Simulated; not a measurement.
# Scatterers in a linear Ti chain, part 7 of 7

Aim: how strongly do single defects scatter electrons in this chain?

DFT PBEsol, plane waves, PAW; relaxation of a chain's period (the session's first sound run).

So far, conductance of the junction (G₀): step 5 (transmission between the leads, 14 atoms, cutoff 420 eV, PAW set soft 2) 0.679; step 10 (transmission, 12 atoms, cutoff 500 eV, PAW set dft+soft 2) 0.715.

### 12. A repeat with changed settings

This step: DFT PBEsol, plane waves, PAW; transmission of a junction in a chain; changed: scf.mixing.algorithm = "anderson", scf.mixing.beta = 0.05, scf.mixing.ndim = 4.

System of this step: linear Ti chain, HH set into the chain. The cell holds 14 atoms: 12 Ti and 2 H. Cell: a = 7.500 Å, b = 7.500 Å, c = 32.527 Å, α = 90.0°, β = 90.0°, γ = 90.0°. Regions: held atoms, 7 atoms (7 Ti); free atoms, 7 atoms (5 Ti and 2 H). Vacuum lies along a and b. The structure's axis is c.

The atoms of the transmission run (HH set into the chain) are kept and the input is varied, to see whether the result depends on it. The ELF is not written this time.

Input file input.yaml:

```yaml
crystal:
  lattice:
    - [7.5, 0.0, 0.0]
    - [0.0, 7.5, 0.0]
    - [0.0, 0.0, 32.5270591218]
  atoms:
    - { symbol: Ti, position: [0.5, 0.5, 0.0], spin: 1.91 }
    - { symbol: Ti, position: [0.5, 0.5, 0.079482693], spin: 1.91 }
    - { symbol: Ti, position: [0.5, 0.5, 0.158965386], spin: 1.91 }
    - { symbol: Ti, position: [0.5, 0.5, 0.23844808], spin: 1.91 }
    - { symbol: Ti, position: [0.5, 0.5, 0.3115531389], spin: 1.69 }
    - { symbol: Ti, position: [0.5, 0.5, 0.4036145557], spin: 0.12 }
    - { symbol: Ti, position: [0.5, 0.5, 0.4611967295], spin: 0.14 }
    - { symbol: Ti, position: [0.5, 0.5, 0.6125668884], spin: 0.13 }
    - { symbol: Ti, position: [0.5, 0.5, 0.6701811769], spin: 0.12 }
    - { symbol: Ti, position: [0.5, 0.5, 0.76155192], spin: 1.91 }
    - { symbol: Ti, position: [0.5, 0.5, 0.841034614], spin: 1.91 }
    - { symbol: Ti, position: [0.5, 0.5, 0.920517307], spin: 1.91 }
    - { symbol: H, position: [0.5, 0.5, 0.5205709995] }
    - { symbol: H, position: [0.5, 0.5, 0.5532106006] }
magnetization:
  spin_polarized: true
kpoints:
  mp_grid: { grid: [1, 1, 4] }
scf:
  occupations: { method: fermi_dirac, width: 0.05 }
  mixing: { algorithm: anderson, beta: 0.05, ndim: 4 }
hamiltonian:
  xc: pbesol
output:
  transmission:
    e_range: [-2, 2]
    de: 0.035
    kmesh: [1, 1]
    reduced_basis: true
    leads: [[11, 0]]
  dos: { projected: true, e_range: [-4, 3] }
  write_potential: true
  write_density: true
  volumetric_format: npy
```

Launch:

```
> dft run input.yaml --threads 4 --pin off --max-ram 8192MiB --backend cpu --events-out ev --progress --plain --runs-dir out
```

Numbers of over 12 decimals in the logs are rounded to 6 here.

The program printed:

```text
[...]
Crystal: 14 atoms, lattice volume = 1829.647 Å³
Basis set: ecut = 420 eV, 35765 PW (Γ)
Bands: 97, of which v1, the nominal top of the filled ones, is band 73 counted from 1 (72 counted from 0)
Symmetry: 8 space group operations
[...]
k-points: 3 of 4 (time reversal used)
[...]
Starting moments: Σ|m| = 15.57 μB on 12 of 14 sites
[...]
SCF iter   1: F=—  HF=-29657.009239 eV  |F-HF|=—  |Δ(HF+E_count)|=         —  Δρ=2.00e-2 (↑2.00e-2 ↓1.59e-2)  dr2=4.11e1  dr2_m=1.25e0  M=19.322 μB ∫|m|=19.443 μB  β_m=0.20  ethr=3.10e-3  ⟨swp⟩=8.3  Hψ=2136  notcnv=0
[...]
SCF iter  62: F=-29671.657576 eV  HF=-29671.657576 eV  |F-HF|=3.69e-8  |Δ(HF+E_count)|=  4.73e-10  Δρ=6.57e-7 (↑6.57e-7 ↓5.62e-7)  dr2=6.49e-8  dr2_m=1.58e-9  M=18.619 μB ∫|m|=20.903 μB  ethr=5.12e-11  ⟨swp⟩=1.0  Hψ=606  notcnv=0
SCF 1 converged in 62 iterations: F = -29671.657576 eV  dr2 = 6.49e-8
[...]
transmission: 82 of 492 steps passed
transmission: 123 of 492 steps passed
[...]
transmission: 492 of 492 steps passed
Symmetry: 4 space group operations
[...]
SCF iter   4: F=—  HF=-29671.649530 eV  |F-HF|=—  |Δ(HF+E_count)|=   9.34e-2  Δρ=1.07e-3 (↑1.07e-3 ↓8.71e-4)  dr2=2.65e-1  dr2_m=7.19e-3  M=18.786 μB ∫|m|=20.880 μB  ethr=6.85e-7  ⟨swp⟩=1.0  Hψ=2292  notcnv=0
[...]
this state was not tested for a lower state beside it, because the mixer in use, unlike msr1, does not test its closes by its own steps (another_mixer; see scf.mixing.algorithm and scf.lower_state_search)
SCF converged after 62 iterations
[...]
Magnetization: 18.6186 μB (82.3093 up, 63.6907 down)
Absolute magnetization: 20.9646 μB (∫|ρ↑−ρ↓|, with the PAW one-centre terms)
[...]
Per-site moments (μB) at R_I (Å): [(1.911051, 1.066452), (1.839632, 1.066452), (1.371638, 1.066452), (0.246158, 0.980881), (1.309496, 0.980881), (-0.126254, 0.772604), (-0.125435, 0.772604), (-0.127162, 0.773035), (-0.123043, 0.773035), (1.842289, 1.066452), (1.896288, 1.066452), (1.916896, 1.066452), (-0.000267945, 0.437939), (-0.00113474, 0.437939)]
Free energy (F): -29671.657576 eV
[...]
Internal energy: -29671.423457 eV  (E = F + TS)
E sigma→0 (E₀):  -29671.540517 eV
Entropy (-TS):   -0.234119 eV (-16.723 meV/atom)
Fermi energy:    -1.434484 eV
[...]
--- Band table (eV; the first three rows and the last of 6) ---
  k-point 0 ↑: bands = [... 69 lower, -2.0300, -1.9817, -1.9817, -1.8114, -1.7602, -1.7017, -1.6403, -1.6146, ... 20 higher]
  k-point 1 ↑: bands = [... 69 lower, -1.9994, -1.9835, -1.9835, -1.8114, -1.7602, -1.7017, -1.6722, -1.6403, ... 20 higher]
  k-point 2 ↑: bands = [... 69 lower, -1.9854, -1.9854, -1.8783, -1.8391, -1.8114, -1.7602, -1.7017, -1.6403, ... 20 higher]
  k-point 2 ↓: bands = [... 69 lower, -0.9725, -0.9725, -0.8897, -0.7569, -0.7569, -0.6759, -0.6351, -0.5875, ... 20 higher]
--- Transmission ---
  basis      : 497 plane waves across, 41 finite elements along
  points     : 1, standing for a mesh of 1 x 1
[...]
filled         : 41.5 meV under the level at which it is neutral
    channels       : 6.000000e0 up, 1.000000e0 down
[...]
junction   : crystal 0 to crystal 0, 0.59 to 30.54 Å
    transmission   : 7.167226e-1 up, 5.341324e-1 down
[...]
conductance    : 8.6203e13 S/m² at 300 K (8.6164e13 on every other energy)
[...]
resistance     : 7.3614e-3 Ω µm² beyond half of each lead's own
```

It took 2.2 min on 4 threads of AMD EPYC 9R45, shared host; peak memory 3.9 GiB; 7.8 min of CPU time.

Numbers from this step:

```
energy at zero smearing                                       : -29671.5405 eV
total moment                                                  : 18.62 μB
absolute moment                                               : 20.96 μB
transmission at the energy nearest the Fermi level, spin up   : 0.7167
transmission at the energy nearest the Fermi level, spin down : 0.5341
step of the lead's Hamiltonian                                : 48.1 meV
conductance of the junction                                   : 0.6258 G₀
```

Table of transmission by energy, zero at the Fermi level:

| energy (eV) | spin up | spin down |
| --- | --- | --- |
| -2.00 | 0.00765 | 0 |
| -1.90 | 0.00929 | 0 |
| -1.79 | 0.0113 | 0 |
| -1.69 | 0.0145 | 0.0510 |
| -1.58 | 0.0199 | 0.152 |
| -1.48 | 0.0294 | 0.257 |
| -1.37 | 0.0464 | 0.368 |
| -1.23 | 0.0879 | 0.113 |
| -1.12 | 0.131 | 0.00367 |
| -1.02 | 0.118 | 0.00910 |
| -0.92 | 0.112 | 0.00505 |
| -0.81 | 0.273 | 0.967 |
| -0.70 | 0.715 | 0.905 |
| -0.60 | 0.919 | 0.808 |
| -0.49 | 1.00 | 0.821 |
| -0.39 | 0.955 | 0.924 |
| -0.28 | 0.879 | 0.994 |
| -0.18 | 0.812 | 0.872 |
| -0.07 | 0.754 | 0.650 |
| -0.01 | 0.717 | 0.534 |
| 0.07 | 0.680 | 0.462 |
| 0.17 | 0.626 | 0.472 |
| 0.28 | 0.576 | 0.102 |
| 0.38 | 0.529 | 0.230 |
| 0.41 | 0.768 | 0.238 |
| 0.48 | 0.450 | 0.254 |
| 0.59 | 0.383 | 0.277 |
| 0.69 | 0.319 | 0.298 |
| 0.80 | 0.261 | 0.312 |
| 0.91 | 0.212 | 0.318 |
| 1.01 | 0.168 | 0.320 |
| 1.11 | 0.0658 | 0.322 |
| 1.22 | 6.0e-4 | 0.329 |
| 1.36 | 0.0715 | 0.358 |
| 1.47 | 0.760 | 0.402 |
| 1.57 | 0.272 | 0.477 |
| 1.68 | 0.108 | 0.607 |
| 1.78 | 0.0648 | 0.820 |
| 1.89 | 0.0504 | 0.961 |
| 1.99 | 0.0522 | 0.983 |

Table of open channels of the lead by energy, zero at the Fermi level:

| energy (eV) | spin up | spin down |
| --- | --- | --- |
| -2.00 | 1 | 0 |
| -1.90 | 1 | 0 |
| -1.79 | 1 | 0 |
| -1.69 | 1 | 1 |
| -1.58 | 3 | 1 |
| -1.48 | 3 | 1 |
| -1.37 | 3 | 1 |
| -1.23 | 4 | 1 |
| -1.12 | 4 | 1 |
| -1.02 | 4 | 1 |
| -0.92 | 4 | 1 |
| -0.81 | 4 | 1 |
| -0.70 | 4 | 1 |
| -0.60 | 4 | 1 |
| -0.49 | 4 | 1 |
| -0.39 | 5 | 1 |
| -0.28 | 6 | 1 |
| -0.18 | 6 | 1 |
| -0.07 | 6 | 1 |
| -0.01 | 6 | 1 |
| 0.07 | 6 | 1 |
| 0.17 | 6 | 1 |
| 0.28 | 6 | 1 |
| 0.38 | 6 | 2 |
| 0.48 | 6 | 4 |
| 0.59 | 5 | 4 |
| 0.69 | 5 | 4 |
| 0.80 | 4 | 4 |
| 0.91 | 2 | 4 |
| 1.01 | 2 | 4 |
| 1.11 | 1 | 4 |
| 1.22 | 1 | 4 |
| 1.36 | 1 | 5 |
| 1.47 | 1 | 5 |
| 1.57 | 1 | 6 |
| 1.68 | 1 | 6 |
| 1.78 | 1 | 6 |
| 1.89 | 3 | 6 |
| 1.99 | 3 | 6 |

Site moment by atom:

| atom | site moment (μB) |
| --- | --- |
| Ti1 | 1.91 |
| Ti2 | 1.84 |
| Ti3 | 1.37 |
| Ti4 | 0.25 |
| Ti5 | 1.31 |
| Ti6 | -0.13 |
| Ti7 | -0.13 |
| Ti8 | -0.13 |
| Ti9 | -0.12 |
| Ti10 | 1.84 |
| Ti11 | 1.90 |
| Ti12 | 1.92 |
| H13 | 0.00 |
| H14 | 0.00 |

It took 2.2 min against 2.1 min for the run it varies, and the conductance is 0.626 G₀ against 0.679 G₀.

The two runs compared:

| quantity | this run | the run it varies | difference |
| --- | --- | --- | --- |
| total moment (μB) | 18.619 | 20.627 | -2.01 |
| absolute moment (μB) | 20.965 | 20.985 | -0.0203 |
| transmission at the energy nearest the Fermi level, spin up | 0.71672 | 0.71422 | 0.00250 |
| transmission at the energy nearest the Fermi level, spin down | 0.53413 | 0.57926 | -0.0451 |
| conductance of the junction (G₀) | 0.62582 | 0.67877 | -0.0529 |

One result that differs is the total moment, 18.6 μB against 20.6 μB.

### 13. Summary of results

```json
{
 "conductance of the perfect wire": "3.50 G₀",
 "conductance, HH set into the chain": "0.679 G₀",
 "thermopower, HH set into the chain": "8.50 μV/K",
 "conductance, two Ti replaced by Tc, 2 periods apart": "0.715 G₀",
 "thermopower, two Ti replaced by Tc, 2 periods apart": "5.85 μV/K"
}
```

In words: The lowest conductance comes with HH set into the chain (0.679 G₀) and the highest with two Ti replaced by Tc, 2 periods apart (0.715 G₀); the error terms are large enough to blur that order. With HH set into the chain, 19 % of the conductance of that run's own lead (3.50 G₀) is left, so it blocks most of the current. A plain interpolation of the computed T(E) gives 0.660 G₀ for that run; the program's 0.679 G₀ comes from its own average, which also places band edges between the computed energies. With two Ti replaced by Tc, 2 periods apart, 20 % of the conductance of that run's own lead (3.50 G₀) is left, so it blocks most of the current. The transmission with S placed at the side, top site was not obtained (crashed). Transport is coherent and elastic here: the atoms are frozen, so scattering by vibrations plays no part. With S placed at the side, top site several atoms of the wire itself moved far in the relaxation, so the changed stretch between the held leads may scatter as well as the defect. Adsorbates are named by the site where they were placed; the distances after each relaxation show where they ended. The free region is short: held atoms still bear up to 1.0 eV/Å after a relaxation, and in that cell it isn't centred on the defect. No search over magnetic orders was made; another may lie lower. In 3 runs the program finds the step of the lead's Hamiltonian too large, so longer leads may change the transmission. One term of the program's error estimate for a conductance, of a junction or of the perfect wire, reaches 22 % in this session. For the perfect chain only parallel moments were started; its antiparallel and spiral orders were not tested. The lead's cell of one atom keeps the chain straight and evenly spaced; a zigzag or dimerised form may lie lower.

[Logs are printed without paths, hosts, clocks, repeated set-up lines and the standing remarks that a program may print on its own settings, such as how far it seeks lower states.]

[Hosts, paths, dates, database ids (printed as entryN), source tags and the programs' standing remarks are cut or masked in the printed files.]
